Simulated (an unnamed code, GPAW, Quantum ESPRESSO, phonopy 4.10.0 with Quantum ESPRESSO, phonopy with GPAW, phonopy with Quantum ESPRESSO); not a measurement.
# LiBeI3 (Pm-3m): frozen phonons in the unit cell

Wanted: relaxed cell and Γ modes of LiBeI3 (Pm-3m), from more than one program.

Calculated with Quantum ESPRESSO 7.5; DFT PBE, plane waves, GBRV ultrasoft pseudopotentials (first level).

The structure was built from a prototype and need not be the compound's stable phase.

### Step 1. The structure

The structure is cubic, space group Pm-3m (No. 221). Conventional cell: a = 5.141 Å, b = 5.141 Å, c = 5.141 Å, α = 90.00°, β = 90.00°, γ = 90.00°. Nearest to Li lie 12 I at 3.64 Å. Be has 6 I at 2.57 Å nearest. Nearest to I lie 2 Be at 2.57 Å. Farther neighbours and most contacts between anions are not listed.

### Step 2. A probe with smearing

A cheap run with smearing and empty bands tells whether the crystal has a gap, which sets the smearing width and the k meshes later on.

This step: DFT PBE, scalar-relativistic, plane waves, PAW; PAW set soft_1 (unnamed code).

Input file input.yaml:

```yaml
crystal:
  lattice:
    - [5.141, 0.0, 0.0]
    - [0.0, 5.141, 0.0]
    - [0.0, 0.0, 5.141]
  atoms:
    - { symbol: Li, position: [0.0, 0.0, 0.0] }
    - { symbol: Be, position: [0.5, 0.5, 0.5] }
    - { symbol: I, position: [0.5, 0.5, 0.0] }
    - { symbol: I, position: [0.5, 0.0, 0.5] }
    - { symbol: I, position: [0.0, 0.5, 0.5] }
kpoints:
  mp_grid: { grid: [4, 4, 4] }
hamiltonian:
  xc: pbe
  pseudopotentials: { kind: paw, paw: { folder: soft_1 } }
scf:
  occupations: { method: gaussian, width: 0.1 }
output:
  forces: true
  stress: true
  eigenvalues: true
```

Command:

```sh
$ dft run input.yaml --threads 4 --pin off --max-ram 9216MiB --backend cpu --events-out ev --progress --plain --runs-dir out
```

Numbers of over 12 decimals in the logs are rounded to 6 here.

Output:

```text
Engine: dft, aarch64-unknown-linux-gnu
Pseudopotentials: kind: paw
Pseudopotential: Li, paw, valence charge 3, recommended cutoff 420 eV (normal), soft_1/Li.paw
Pseudopotential: Be, paw, valence charge 2, recommended cutoff 420 eV (normal), soft_1/Be.paw
Pseudopotential: I, paw, valence charge 17, recommended cutoff 420 eV (normal), soft_1/I.paw
Functional definition: PBE
  parameter kappa = 0.804
  parameter beta = 0.066725
  exchange = pbe_x(kappa = kappa, mu = beta*pi^2/3)
  correlation = pbe_c(beta = beta)
Crystal: 5 atoms, lattice volume = 135.876 Å³
Basis set: ecut = 420 eV, 2601 PW (Γ), exchange–correlation on 72×72×72 points (8 copies of the dense FFT grid, shifted against one another)
Bands: 34, of which v1, the nominal top of the filled ones, is band 28 counted from 1 (27 counted from 0)
Symmetry: 48 space group operations
Space group: Pm-3m (ITA 221), of the structure as read, at distance tolerance 5.1e-5 Å
[...]
--- Forces (eV/Å), atoms counted from 1 ---
  atom   1  Li    -0.00000000     0.00000000     0.00000000
  atom   2  Be     0.00000000    -0.00000000     0.00000000
  atom   3  I      0.00000000    -0.00000000     0.00000000
  atom   4  I     -0.00000000    -0.00000000     0.00000000
  atom   5  I      0.00000000    -0.00000000    -0.00000000
  max |Σ_I F_I| component: 3.15e-29 eV/Å
--- Stress (GPa, compression-positive) ---
        5.767887       0.000000       0.000000
        0.000000       5.767887       0.000000
        0.000000       0.000000       5.767887
  P = ⅓ Tr σ = 5.7679 GPa (57.679 kbar)
--- Band table (eV; the first three rows and the last of 10) ---
  k-point 0: bands = [... 24 lower, 5.4613, 5.9188, 5.9188, 5.9188, 6.3606, 9.4983, 11.8351, 11.8351, ... 1 higher]
  k-point 1: bands = [... 24 lower, 5.0271, 5.1731, 5.7986, 5.7986, 7.2802, 10.3903, 11.6894, 12.0610, ... 1 higher]
  k-point 2: bands = [... 24 lower, 4.4826, 4.9230, 5.8180, 5.8180, 9.3377, 9.4593, 11.2486, 12.1271, ... 1 higher]
  k-point 9: bands = [... 24 lower, 6.0045, 7.0432, 7.0432, 7.0432, 8.4782, 9.6338, 9.6339, 9.6339, ... 1 higher]
[key lines of the parts left out:]
SCF converged after 8 iterations
Free energy (F): -22837.667435 eV
Fermi energy:    7.121540 eV
```

Wall time 1.1 s (4 threads of Arm Neoverse V2, shared host); peak memory 0.41 GiB.

Numbers from this step:

```yaml
pressure: 5.768 GPa
volume_per_atom: 27.18 Å³
gap_on_the_k_mesh: 0 eV
```

No gap opens on this mesh, so smearing is kept; the start stands at 5.8 GPa.

### Step 3. Relaxing the cell, Quantum ESPRESSO PBE

A level has its own equilibrium cell, which is sought here; levels that aren't relaxed below take the first one's cell. Plane waves with GBRV ultrasoft potentials: the basis doesn't move with the atoms and converges with the cutoff.

This step: DFT PBE, plane waves, GBRV ultrasoft pseudopotentials (Quantum ESPRESSO 7.5).

Input file relax.py:

```python
import os
import numpy as np
from ase.io import read, write
from ase.calculators.espresso import Espresso, EspressoProfile
from ase.constraints import FixSymmetry
from ase.optimize import BFGS
from ase.filters import FrechetCellFilter

def calculator(label):
    return Espresso(profile=EspressoProfile(command='mpirun -n 4 pw.x -nk 4', pseudo_dir=os.path.abspath('pseudo')), directory=label,
                    pseudopotentials={'Li': 'Li.upf', 'Be': 'Be.upf', 'I': 'I.upf'}, kpts=(8, 8, 8),
                    input_data=dict(ecutwfc=61.0, ecutrho=366.0, occupations='smearing', smearing='fd', degauss=0.00735, conv_thr=1e-10,
                                    mixing_beta=0.7, electron_maxstep=200, tprnfor=True, tstress=True, disk_io='none'))

atoms = read('POSCAR')
atoms.set_constraint(FixSymmetry(atoms, symprec=1e-3))
atoms.calc = calculator('relax')
opt = BFGS(FrechetCellFilter(atoms), trajectory='relax.traj')
if not opt.run(fmax=0.002, steps=80):
    raise RuntimeError('relaxation not converged')
print('cell', atoms.cell.cellpar().round(4), 'volume per atom', round(atoms.get_volume() / len(atoms), 4))
```

Input file POSCAR:

```
Li Be I 
 1.0000000000000000
     5.1410000000000000    0.0000000000000000    0.0000000000000000
     0.0000000000000000    5.1410000000000000    0.0000000000000000
     0.0000000000000000    0.0000000000000000    5.1410000000000000
 Li  Be  I  
   1   1   3
Direct
  0.0000000000000000  0.0000000000000000  0.0000000000000000
  0.5000000000000000  0.5000000000000000  0.5000000000000000
  0.5000000000000000  0.5000000000000000  0.0000000000000000
  0.5000000000000000  0.0000000000000000  0.5000000000000000
  0.0000000000000000  0.5000000000000000  0.5000000000000000
```

Command:

```sh
$ python relax.py
```

Output:

```text
[clock times left out]
Step          Energy          fmax
BFGS:    0    -3262.104643        0.952908
BFGS:    1    -3262.142386        0.896400
BFGS:    2    -3262.451889        0.167314
BFGS:    3    -3262.464967        0.025073
BFGS:    4    -3262.465197        0.000908
cell [ 5.4236  5.4236  5.4236 90.     90.     90.    ] volume per atom 31.9083
```

The steps of the relaxation:

```tsv
step	energy less that of the first step (eV)	volume (Å³)
1	0.0000	135.88
2	-0.0377	136.99
3	-0.3472	154.46
4	-0.3603	158.77
5	-0.3606	159.54
```

```tsv
conventional cell, symmetrised	before	after	change
a (Å)	5.141	5.424	+5.5 %
b (Å)	5.141	5.424	+5.5 %
c (Å)	5.141	5.424	+5.5 %
volume (Å³/atom)	27.18	31.91	+17.4 %
```

The relaxed structure:

```
Li Be I
1.0
     5.42364    0.00000    0.00000
     0.00000    5.42364    0.00000
     0.00000    0.00000    5.42364
Li Be I
1 1 3
Cartesian
  0.0000 0.0000 0.0000
  2.7118 2.7118 2.7118
  2.7118 2.7118 0.0000
  2.7118 0.0000 2.7118
  0.0000 2.7118 2.7118
```

Numbers from this step:

```
volume per atom : 31.91 Å³
```

The cutoff is raised for this step, since the stress converges more slowly than the forces and a low one would shrink the cell.

### Step 4. Forces on displaced atoms, Quantum ESPRESSO PBE (own cell)

At the zone centre all cells move alike, so single atoms of the unit cell are moved, by 0.02 Å along the few directions that symmetry leaves unlike.

Input file forces.py:

```python
import os
import numpy as np
from ase.io import read, write
from ase.calculators.espresso import Espresso, EspressoProfile
from glob import glob

def calculator(label):
    return Espresso(profile=EspressoProfile(command='mpirun -n 4 pw.x -nk 4', pseudo_dir=os.path.abspath('pseudo')), directory=label,
                    pseudopotentials={'Li': 'Li.upf', 'Be': 'Be.upf', 'I': 'I.upf'}, kpts=(8, 8, 8),
                    input_data=dict(ecutwfc=45.0, ecutrho=270.0, occupations='smearing', smearing='fd', degauss=0.00735, conv_thr=1e-10,
                                    mixing_beta=0.7, electron_maxstep=200, tprnfor=True, tstress=False, disk_io='none'))

forces = []
for name in sorted(glob('POSCAR-*')):
    atoms = read(name, format='vasp')
    atoms.calc = calculator(name.replace('POSCAR', 'disp'))
    forces.append(atoms.get_forces())
    print(name, 'energy', round(atoms.get_potential_energy(), 6), 'eV  largest force', round(float(abs(forces[-1]).max()), 5), 'eV/A', flush=True)
np.save('forces.npy', np.array(forces))
```

Input file POSCAR:

```
Li Be I 
 1.0000000000000000
     5.4236425000000024    0.0000000000000000    0.0000000000000000
     0.0000000000000000    5.4236425000000024    0.0000000000000000
     0.0000000000000000    0.0000000000000000    5.4236425000000024
 Li  Be  I  
   1   1   3
Direct
  0.0000000000000000  0.0000000000000000  0.0000000000000000
  0.5000000000000000  0.5000000000000000  0.5000000000000000
  0.5000000000000000  0.5000000000000000  0.0000000000000000
  0.5000000000000000  0.0000000000000000  0.5000000000000000
  0.0000000000000000  0.5000000000000000  0.5000000000000000
```

Input file displace.py:

```python
import phonopy
from phonopy.interface.calculator import read_crystal_structure, write_supercells_with_displacements

cell, info = read_crystal_structure('POSCAR', interface_mode='vasp')
ph = phonopy.Phonopy(cell, supercell_matrix=[1, 1, 1], primitive_matrix='P')
ph.generate_displacements(distance=0.02)
write_supercells_with_displacements('vasp', ph.supercell, ph.supercells_with_displacements)
ph.save('phonopy_disp.yaml')
print(len(ph.supercells_with_displacements), 'displaced supercells of', len(ph.supercell), 'atoms')
```

Command:

```sh
$ python displace.py
$ python forces.py
```

Output:

```text
POSCAR-001 energy -3262.465528 eV  largest force 0.0155 eV/A
POSCAR-002 energy -3262.46582 eV  largest force 0.0455 eV/A
POSCAR-003 energy -3262.465227 eV  largest force 0.02364 eV/A
```

The largest force components lie between 0.015 and 0.045 eV/Å. The forces are taken at 45 Ry, well under the cutoff of the relaxation, so they carry a larger basis error.

### Step 5. From forces to phonons, Quantum ESPRESSO PBE (own cell)

Forces over shifts give the constants, symmetry fills in the rest, and the drift of the forces is removed so that the acoustic modes vanish at Γ.

Input file phonons.py:

```python
import numpy as np
import phonopy

ph = phonopy.load('phonopy_disp.yaml', produce_fc=False, is_nac=False)
f = np.load('forces.npy')
ph.forces = f - f.mean(axis=1, keepdims=True)
ph.produce_force_constants()
ph.symmetrize_force_constants()
ph.run_qpoints([[0, 0, 0]])
print('THz', np.round(ph.qpoints.frequencies[0], 3))
ph.set_irreps([0, 0, 0], degeneracy_tolerance=0.05)
ph.show_irreps()
```

Command:

```sh
$ python phonons.py
```

Output:

```text
THz [-8.055 -8.055 -8.055 -5.291 -5.291 -5.291 -0.754 -0.754 -0.754 -0.
  0.     0.     2.66   2.66   2.66 ]

-------------------------------
  Irreducible representations
-------------------------------
q-point: [0. 0. 0.]
Point group: m-3m
Point group at q-point: m-3m

Original rotation matrices:

     1         2         3         4         5         6
 --------  --------  --------  --------  --------  --------
  1  0  0  -1  0  0   0 -1  0   0  1  0  -1  0  0   1  0  0
  0  1  0   0 -1  0   1  0  0  -1  0  0   0 -1  0   0  1  0
  0  0  1   0  0 -1   0  0  1   0  0 -1   0  0  1   0  0 -1

     7         8         9        10        11        12
 --------  --------  --------  --------  --------  --------
  0  1  0   0 -1  0   1  0  0  -1  0  0   0 -1  0   0  1  0
 -1  0  0   1  0  0   0 -1  0   0  1  0  -1  0  0   1  0  0
  0  0  1   0  0 -1   0  0 -1   0  0  1   0  0 -1   0  0  1

    13        14        15        16        17        18
 --------  --------  --------  --------  --------  --------
 -1  0  0   1  0  0   0  1  0   0 -1  0   0  0  1   0  0 -1
  0  1  0   0 -1  0   1  0  0  -1  0  0   1  0  0  -1  0  0
  0  0 -1   0  0  1   0  0 -1   0  0  1   0  1  0   0 -1  0

    19        20        21        22        23        24
 --------  --------  --------  --------  --------  --------
  0  0  1   0  0 -1   0  0  1   0  0 -1   0  0  1   0  0 -1
  0 -1  0   0  1  0  -1  0  0   1  0  0   0  1  0   0 -1  0
  1  0  0  -1  0  0   0 -1  0   0  1  0  -1  0  0   1  0  0

    25        26        27        28        29        30
 --------  --------  --------  --------  --------  --------
  0  0 -1   0  0  1   0  0 -1   0  0  1   0  0 -1   0  0  1
  1  0  0  -1  0  0   0 -1  0   0  1  0  -1  0  0   1  0  0
  0 -1  0   0  1  0  -1  0  0   1  0  0   0  1  0   0 -1  0

    31        32        33        34        35        36
 --------  --------  --------  --------  --------  --------
  0  0 -1   0  0  1   0  1  0   0 -1  0   1  0  0  -1  0  0
[...]
37        38        39        40        41        42
 --------  --------  --------  --------  --------  --------
[...]
43        44        45        46        47        48
 --------  --------  --------  --------  --------  --------
[...]
Transformation matrix:

 1.000  0.000  0.000
 0.000  1.000  0.000
 0.000  0.000  1.000

Rotation matrices after transformation matrix:

     E         i        C4        S4       C4^2       sgh
 --------  --------  --------  --------  --------  --------
[...]
C4        S4       C4^2       sgh       C2        sgd
 --------  --------  --------  --------  --------  --------
[...]
C4^2       sgh       C2        sgd       C3        S6
 --------  --------  --------  --------  --------  --------
[...]
C2        sgd       C3        S6        C4        S4
 --------  --------  --------  --------  --------  --------
[...]
C3        S6        C2        sgd       C3        S6
 --------  --------  --------  --------  --------  --------
[...]
C4        S4        C3        S6        C4        S4
 --------  --------  --------  --------  --------  --------
[...]
0  1  0   0 -1  0   0  0  1   0  0 -1   0  0  1   0  0 -1
  1  0  0  -1  0  0   1  0  0  -1  0  0   0 -1  0   0  1  0

    C3        S6        C2        sgd       C3        S6
 --------  --------  --------  --------  --------  --------
  0 -1  0   0  1  0  -1  0  0   1  0  0   0 -1  0   0  1  0
  0  0  1   0  0 -1   0  0  1   0  0 -1   0  0 -1   0  0  1
 -1  0  0   1  0  0   0  1  0   0 -1  0   1  0  0  -1  0  0

    C2        sgd       C3        S6        C4        S4
 --------  --------  --------  --------  --------  --------
 -1  0  0   1  0  0   0  1  0   0 -1  0   1  0  0  -1  0  0
  0  0 -1   0  0  1   0  0 -1   0  0  1   0  0 -1   0  0  1
  0 -1  0   0  1  0  -1  0  0   1  0  0   0  1  0   0 -1  0

Character table:

  1 (  -8.055): T1u
    ( 3,   0.0) ( 3, 180.0) ( 1,   0.0) ( 1, 180.0) ( 1, 180.0) ( 1,   0.0)
    ( 1,   0.0) ( 1, 180.0) ( 1, 180.0) ( 1,   0.0) ( 1, 180.0) ( 1,   0.0)
    ( 1, 180.0) ( 1,   0.0) ( 1, 180.0) ( 1,   0.0) ( 0,   0.0) ( 0,   0.0)
    ( 1, 180.0) ( 1,   0.0) ( 0,   0.0) ( 0,   0.0) ( 1,   0.0) ( 1, 180.0)
    ( 0,   0.0) ( 0,   0.0) ( 1, 180.0) ( 1,   0.0) ( 0,   0.0) ( 0,   0.0)
    ( 1,   0.0) ( 1, 180.0) ( 0,   0.0) ( 0,   0.0) ( 1,   0.0) ( 1, 180.0)
    ( 0,   0.0) ( 0,   0.0) ( 1, 180.0) ( 1,   0.0) ( 0,   0.0) ( 0,   0.0)
    ( 1, 180.0) ( 1,   0.0) ( 0,   0.0) ( 0,   0.0) ( 1,   0.0) ( 1, 180.0)

  4 (  -5.291): T1u
    ( 3,   0.0) ( 3, 180.0) ( 1,   0.0) ( 1, 180.0) ( 1, 180.0) ( 1,   0.0)
    ( 1,   0.0) ( 1, 180.0) ( 1, 180.0) ( 1,   0.0) ( 1, 180.0) ( 1,   0.0)
    ( 1, 180.0) ( 1,   0.0) ( 1, 180.0) ( 1,   0.0) ( 0,   0.0) ( 0,   0.0)
    ( 1, 180.0) ( 1,   0.0) ( 0,   0.0) ( 0,   0.0) ( 1,   0.0) ( 1, 180.0)
    ( 0,   0.0) ( 0,   0.0) ( 1, 180.0) ( 1,   0.0) ( 0,   0.0) ( 0,   0.0)
    ( 1,   0.0) ( 1, 180.0) ( 0,   0.0) ( 0,   0.0) ( 1,   0.0) ( 1, 180.0)
    ( 0,   0.0) ( 0,   0.0) ( 1, 180.0) ( 1,   0.0) ( 0,   0.0) ( 0,   0.0)
    ( 1, 180.0) ( 1,   0.0) ( 0,   0.0) ( 0,   0.0) ( 1,   0.0) ( 1, 180.0)

  7 (  -0.754): T2u
[...]
10 (  -0.000): T1u
[...]
13 (   2.660): T1u
    ( 3,   0.0) ( 3, 180.0) ( 1,   0.0) ( 1, 180.0) ( 1, 180.0) ( 1,   0.0)
    ( 1,   0.0) ( 1, 180.0) ( 1, 180.0) ( 1,   0.0) ( 1, 180.0) ( 1,   0.0)
    ( 1, 180.0) ( 1,   0.0) ( 1, 180.0) ( 1,   0.0) ( 0,   0.0) ( 0,   0.0)
    ( 1, 180.0) ( 1,   0.0) ( 0,   0.0) ( 0,   0.0) ( 1,   0.0) ( 1, 180.0)
    ( 0,   0.0) ( 0,   0.0) ( 1, 180.0) ( 1,   0.0) ( 0,   0.0) ( 0,   0.0)
    ( 1,   0.0) ( 1, 180.0) ( 0,   0.0) ( 0,   0.0) ( 1,   0.0) ( 1, 180.0)
    ( 0,   0.0) ( 0,   0.0) ( 1, 180.0) ( 1,   0.0) ( 0,   0.0) ( 0,   0.0)
    ( 1, 180.0) ( 1,   0.0) ( 0,   0.0) ( 0,   0.0) ( 1,   0.0) ( 1, 180.0)
```

Worked out from the results:

| Quantity | Value |
| --- | --- |
| highest optical zone-centre mode (no LO-TO term) | 88.74 cm⁻¹ |
| lowest optical zone-centre mode | -268.7 cm⁻¹ |

No LO-TO term; unit eigenvectors of the mass-weighted matrix. The modes at Γ (shares of kinetic energy by element, %) (negative means imaginary):

```tsv
mode	frequency (cm⁻¹)	symmetry	Li %	Be %	I %
1	-268.7	T1u	0	96	4
2	-268.7	T1u	0	96	4
3	-268.7	T1u	0	96	4
4	-176.5	T1u	97	1	3
5	-176.5	T1u	97	1	3
6	-176.5	T1u	97	1	3
7	-25.1	T2u	0	0	100
8	-25.1	T2u	0	0	100
9	-25.1	T2u	0	0	100
10	0.0	T1u	2	2	96
11	0.0	T1u	2	2	96
12	0.0	T1u	2	2	96
13	88.7	T1u	1	1	98
14	88.7	T1u	1	1	98
15	88.7	T1u	1	1	98
```

Displacements in mode 2 (-268.7 cm⁻¹), the largest set to 1:
```
Li1  0.00  0.08  0.08
Be2  0.00  0.99  1.00
I3   0.00 -0.01 -0.05
I4   0.00 -0.05 -0.01
I5   0.00 -0.01 -0.01
```

Displacements in mode 7 (-25.1 cm⁻¹), the largest set to 1:
```
Li1  0.00  0.00  0.00
Be2  0.00  0.00  0.00
I3   0.05  0.08  0.00
I4  -0.05  0.00  1.00
I5   0.00 -0.08 -1.00
```

The lowest optical mode at Γ is imaginary, 269i cm⁻¹.

### Step 6. Displaced cells, GPAW PBE

Plane waves don't move with the atoms and converge with the cutoff; the PAW setups add fixed atomic parts.

This step: DFT PBE, scalar-relativistic, plane waves, GPAW PAW setups (GPAW 26.7.0).

Input file forces.py:

```python
import os
import numpy as np
from ase.io import read, write
from gpaw import GPAW, PW, FermiDirac
from glob import glob
from ase.parallel import parprint, world

def calculator(label):
    return GPAW(mode=PW(650), xc='PBE', kpts={'size': (8, 8, 8), 'gamma': True}, occupations=FermiDirac(0.1),
                convergence={'forces': 1e-4, 'density': 1e-7}, maxiter=200, txt=label + '.txt')

forces = []
for name in sorted(glob('POSCAR-*')):
    atoms = read(name, format='vasp')
    atoms.calc = calculator(name.replace('POSCAR', 'disp'))
    forces.append(atoms.get_forces())
    parprint(name, 'energy', round(atoms.get_potential_energy(), 6), 'eV  largest force', round(float(abs(forces[-1]).max()), 5), 'eV/A', flush=True)
if world.rank == 0:
    np.save('forces.npy', np.array(forces))
```

POSCAR is that of step 4.

displace.py is that of step 4.

Command:

```sh
$ python displace.py
$ mpirun -n 4 gpaw python forces.py
```

Output:

```text
POSCAR-001 energy -11.645615 eV  largest force 0.0151 eV/A
POSCAR-002 energy -11.645942 eV  largest force 0.04687 eV/A
POSCAR-003 energy -11.645321 eV  largest force 0.02284 eV/A
```

Numbers from this step:

```
net force left over, by displaced cell : 1.00e-5, 0, 0 eV/Å
```

The largest force components lie between 0.015 and 0.047 eV/Å.

[end of part 1 of 2]

[Host names and launcher messages were left out of these logs when they were recorded.]

[Logs are printed without paths, hosts, clocks, repeated set-up lines and the standing remarks that a program may print on its own settings, such as how far it seeks lower states.]

[Hosts, paths, dates, database ids (printed as entryN), source tags and the programs' standing remarks are cut or masked in the printed files.]
